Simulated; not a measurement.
# Magnetic state of 1 ML Cr on Pd(111), fcc site, 2 substrate layers from several starts, part 2 of 2

Wanted: the moments of 1 ML Cr on Pd(111), fcc site, 2 substrate layers and the energy of each order that was tried.

Plane-wave spin-polarised DFT; first run at PBEsol; each input names its own settings.

So far: The structure; A first, coarse relaxation; Relaxation.

In doubt: couplings from runs with rigid moments are approximate, which bears on exchange couplings and what follows from them.

## (4) Start 1: ferro +

Level of this step: PBEsol; plane-wave spin-polarised DFT, collinear, PAW, self-consistent single point; PAW set soft_1.

A self-consistent run from these starting moments shows which magnetic state they lead to.

All moments start parallel, the simplest order.

input.yaml reads:

```yaml
crystal:
  lattice:
    - [2.75276691, -2.9e-07, 0.0]
    - [-1.37638321, 2.38396622, 0.0]
    - [0.0, 0.0, 18.376113]
  atoms:
    - { symbol: Pd, position: [0.0, 0.0, 0.38307284] }
    - { symbol: Pd, position: [0.66666667, 0.33333333, 0.50713328] }
    - { symbol: Cr, position: [0.33333333, 0.66666667, 0.61303588], spin: 2.5 }
magnetization:
  spin_polarized: true
kpoints:
  mp_grid: { grid: [18, 18, 1] }
hamiltonian:
  xc: pbesol
  pseudopotentials: { kind: paw, paw: { folder: soft_1 }, xc_functional: pbe }
scf:
  occupations: { method: fermi_dirac, width: 0.15 }
  lower_state_search: "off"
checkpoint:
  write: ground.run
  compress: false
  write_wavefunctions: false
  write_every: 100000
```

Launch:

```console
> dft run input.yaml --threads 4 --pin off --max-ram 8192MiB --backend cpu --events-out ev --progress --plain --runs-dir out
```

Numbers of over 12 decimals in the logs are rounded to 6 here.

Output:

```text
[...]
Crystal: 3 atoms, lattice volume = 120.593 Å³
Basis set: ecut = 420 eV, 2359 PW (Γ)
Bands: 33, of which v1, the nominal top of the filled ones, is band 25 counted from 1 (24 counted from 0)
Symmetry: 6 space group operations
[...]
k-points: 37 of 324 (time reversal used)
[...]
Starting moments: Σ|m| = 2.5 μB on 1 of 3 sites
[...]
SCF iter   1: F=—  HF=-17165.901597 eV  |F-HF|=—  |Δ(HF+E_count)|=         —  Δρ=8.84e-2 (↑7.92e-2 ↓8.84e-2)  dr2=1.52e2  dr2_m=6.51e-1  M=1.685 μB ∫|m|=2.006 μB  β_m=0.30  ethr=3.10e-3  ⟨swp⟩=7.8  Hψ=10972  notcnv=0
[...]
SCF iter  50: F=-17160.384925 eV  HF=-17160.384925 eV  |F-HF|=1.86e-10  |Δ(HF+E_count)|=  3.49e-10  Δρ=1.67e-7 (↑1.56e-7 ↓1.67e-7)  dr2=2.63e-10  dr2_m=7.43e-12  M=0.000 μB ∫|m|=0.000 μB  ethr=1.06e-12  ⟨swp⟩=1.0  Hψ=6529  notcnv=0
[...]
SCF 1 converged in 50 iterations: F = -17160.384925 eV  dr2 = 2.63e-10
[...]
SCF converged after 50 iterations
Magnetization: 0.0000 μB (25.0000 up, 25.0000 down)
Absolute magnetization: 0.0000 μB (∫|ρ↑−ρ↓|, with the PAW one-centre terms)
[...]
Per-site moments (μB) at R_I (Å): [(4.267568345939556e-8, 1.135516), (3.4117413190124267e-7, 1.036445), (1.546429202960273e-5, 1.036445)]
Free energy (F): -17160.384925 eV
[...]
Internal energy: -17160.101903 eV  (E = F + TS)
E sigma→0 (E₀):  -17160.243414 eV
Entropy (-TS):   -0.283021 eV (-94.340 meV/atom)
Fermi energy:    3.387291 eV
[...]
```

Run time: 28 s. Hardware: 4 threads of Arm Neoverse V2, shared host; peak memory 0.5 GiB; 1.8 min of CPU time.

The site moment vanishes on all atoms.

The run ends non-magnetic by the rule used here (no moment over 0.15 μB; the largest is 0.000).

## (5) Start 2: antiferro q=(0,1/2,0) +−

Wavevectors q are in fractions of the reciprocal vectors of the first cell as typed.

Now an order with opposed moments, at the same cutoff and smearing.

This order needs a doubled cell of 6 atoms.

input.yaml, the sections that differ from step 4:

```yaml
crystal:
  lattice:
    - [2.75276691, -2.9e-07, 0.0]
    - [-2.75276642, 4.76793244, 0.0]
    - [0.0, 0.0, 18.376113]
  atoms:
    - { symbol: Pd, position: [0.0, 0.0, 0.38307284] }
    - { symbol: Pd, position: [0.0, 0.5, 0.38307284] }
    - { symbol: Pd, position: [0.66666667, 0.166666665, 0.50713328] }
    - { symbol: Pd, position: [0.66666667, 0.666666665, 0.50713328] }
    - { symbol: Cr, position: [0.33333333, 0.333333335, 0.61303588], spin: 2.5 }
    - { symbol: Cr, position: [0.33333333, 0.833333335, 0.61303588], spin: -2.5 }
kpoints:
  mp_grid: { grid: [18, 9, 1] }
# magnetization, hamiltonian, scf, checkpoint: as in step 4
```

Output:

```text
[...]
Crystal: 6 atoms, lattice volume = 241.187 Å³
Basis set: ecut = 420 eV, 4703 PW (Γ)
Bands: 65, of which v1, the nominal top of the filled ones, is band 50 counted from 1 (49 counted from 0)
Symmetry: 2 space group operations
[...]
k-points: 50 of 162 (time reversal used)
[...]
Starting moments: Σ|m| = 5 μB on 2 of 6 sites
Starting magnetic order: antiferromagnet; a translation exchanges its spin sublattices: spin-degenerate at every k-point
[...]
SCF iter   1: F=—  HF=-34332.113945 eV  |F-HF|=—  |Δ(HF+E_count)|=         —  Δρ=7.87e-2 (↑7.87e-2 ↓7.87e-2)  dr2=2.47e2  dr2_m=1.04e0  M=0.000 μB ∫|m|=4.375 μB  β_m=0.30  ethr=3.10e-3  ⟨swp⟩=8.3  Hψ=14102  notcnv=0  defer=24
[...]
SCF iter  14: F=-34321.392662 eV  HF=-34321.392662 eV  |F-HF|=6.77e-8  |Δ(HF+E_count)|=   1.10e-7  Δρ=1.88e-6 (↑1.88e-6 ↓1.88e-6)  dr2=9.37e-8  dr2_m=4.78e-9  M=0.000 μB ∫|m|=6.533 μB  ethr=1.00e-10  ⟨swp⟩=3.0  Hψ=6825  notcnv=0
SCF 1 converged in 14 iterations: F = -34321.392662 eV  dr2 = 9.37e-8
[...]
SCF converged after 14 iterations
Magnetization: 0.0000 μB (50.0000 up, 50.0000 down)
Absolute magnetization: 6.5596 μB (∫|ρ↑−ρ↓|, with the PAW one-centre terms)
[...]
Per-site moments (μB) at R_I (Å): [(-0.065715, 1.135516), (0.065715, 1.135516), (0.00220567, 1.036445), (-0.00220567, 1.036445), (2.726755, 1.036445), (-2.726755, 1.036445)]
Free energy (F): -34321.392662 eV
[...]
Internal energy: -34320.877308 eV  (E = F + TS)
E sigma→0 (E₀):  -34321.134985 eV
Entropy (-TS):   -0.515354 eV (-85.892 meV/atom)
Fermi energy:    3.404726 eV
[...]
```

Elapsed: 18 s, on 4 threads; peak memory 1.2 GiB; 72 s of CPU time.

Site moment by atom:

```csv
atom,site moment (μB)
Pd1,-0.07
Pd2,0.07
Pd3,0.00
Pd4,0.00
Cr5,2.73
Cr6,-2.73
```

The run ends antiferromagnetic, with moments up to 2.73 μB, 104 meV an atom below the first run in free energy.

## (6) Energies of the orders

Lowest of the starts tried; no proof of the ground state; «order kept» is no where a typed moment turned over or fell under 0.15 μB. Ranking, by row:

```csv
typed order,final state,order kept,energy over the lowest (meV an atom),energy (meV a magnetic atom),largest moment (μB),net moment (μB a cell),atoms
"antiferro q=(0,1/2,0) +-",antiferromagnetic,yes,0,0,2.727,0,6
ferro +,non-magnetic,no,103.8,311.4,0,0,3
```

## (7) Outcome

| Item | Value |
| --- | --- |
| lowest state found | antiferromagnetic (typed antiferro q=(0,1/2,0) +−) |
| largest site moment in that state | 2.73 μB |
| net moment a cell in that state | 0 μB |
| next state | non-magnetic, 311 meV a magnetic atom higher |

In words: Of the runs that finished, the antiferromagnetic state from the start «antiferro q=(0,1/2,0) +−» lies lowest, with moments up to 2.73 μB, 311 meV a magnetic atom below the next, a non-magnetic state. That difference is the free energy gained by forming the moments at this smearing; at zero width it is larger. 1 of 2 starts lost or turned typed moments, so their energies belong to the state reached, not the one typed. A coupling run on the lowest state with moments reads a negative rotation (-20 meV a cell at q = (0.21, -0.21, 0.00) of its cell, a point of a coarse mesh), so another order, collinear or not, may lie lower; for orders in the ranking the self-consistent energies outweigh this reading.

Caveats: Only free energies at a smearing of 0.15 eV are compared; with states at the Fermi level the differences shift at zero width. Only the starts of this study were tried; further patterns, canted and longer-period orders are not in the ranking. The program's own search for lower states was off in the run that this rests on.

[Logs and program files are shortened in this print: banners, set-up blocks, solver, clock and traceback lines can be left out without a mark of their own.]

[Logs are printed without paths, hosts, clocks, repeated set-up lines and the standing remarks that a program may print on its own settings, such as how far it seeks lower states.]

[Hosts, paths, dates, database ids (printed as entryN), source tags and the programs' standing remarks are cut or masked in the printed files.]

[Where a cell is said to come from a database of computed structures, the database is the Materials Project.]
